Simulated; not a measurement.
## LiY (built on the sites of a database entry of ScAg): heat capacity C_V against temperature, fitted and tested on a withheld row

System: LiY (built on the sites of a database entry of ScAg), 1 Y and 1 Li in the cell, space group Pm-3m. Cell as run: a = 3.683, b = 3.683, c = 3.683 Å, angles 90.0, 90.0, 90.0°, 2 atoms. From the study “LiY (built on the sites of a database entry of ScAg): from the cell to its phonons”.

Method: DFT PBEsol, scalar-relativistic, plane waves, PseudoDojo norm-conserving pseudopotentials. Settings shared by all rows: cutoff 1006.82 eV, 10×10×10 k-mesh, 2×2×2 q-mesh, Methfessel-Paxton occupations, smearing width 0.15 eV. The q mesh stands for a supercell only 7.4 Å across, so branches between the solved wavevectors are rough. The starting cell was built on a prototype and not taken from a measurement, so the phase need not exist. These are harmonic frequencies at zero temperature: anharmonic shifts, linewidths and thermal expansion are left out.

Harmonic thermodynamic functions per atom, from the density of states. Interpolated from a 2×2×2 q mesh, rough between the solved points.

Results; the value marked ? is withheld:

```tsv
temperature (K)	heat capacity C_V (J/mol-atom/K)
0	0.00
50	8.27
100	14.32
200	20.68
300	22.82
400	23.70
500	24.13
600	24.37
700	?
800	24.62
900	24.68
1000	24.73
```

Choose a law, fit it, and give the withheld heat capacity C_V (temperature = 700 K).

**Law.** At high temperature the harmonic heat capacity approaches 3R as C_V = 3R (1 − Θ²/20T² + b/T⁴), a parabola in 1/T², with Θ the second-moment Debye temperature. Only rows above 0.85 × 3R are used. In symbols, C_V = c0 + c1 w + c2 w², w = 10⁴/T², with heat capacity C_V in J/mol-atom/K.

**Fit.** Least squares on 7 rows gives c0 = 24.9363, c1 = -20.7562 and c2 = 15.3963.

```tsv
temperature (K)	w	computed	fit	computed − fit
300	0.11111	22.82	22.820	0.000
400	0.0625	23.70	23.699	0.001
500	0.04	24.13	24.131	-0.001
600	0.027778	24.37	24.372	-0.002
800	0.015625	24.62	24.616	0.004
900	0.012346	24.68	24.682	-0.002
1000	0.01	24.73	24.730	0.000
```

The intercept, 24.94, stands against 3R = 24.94 J/(mol K). From the linear term, Θ = √(−20 × 10⁴ c1 / c0) = 408 K.

**Prediction.** At temperature = 700 K, w = 0.020408, so the law predicts 24.519 J/mol-atom/K. The computed value is 24.52 J/mol-atom/K, within one unit of its last digit of the prediction. The row lies between fitted rows, so this is an interpolation. The miss is of the size of the rounding of the printed values.

Run time: 47 s on 4 threads of Arm Neoverse V2, shared host (DFPT phonons, PBEsol, LiY, 2 atoms, k-mesh 10×10×10, cutoff 1006.8 eV, q-mesh 2×2×2).

[Logs are printed without paths, hosts, clocks, repeated set-up lines and the standing remarks that a program may print on its own settings, such as how far it seeks lower states.]

[Hosts, paths, dates, database ids (printed as entryN), source tags and the programs' standing remarks are cut or masked in the printed files.]
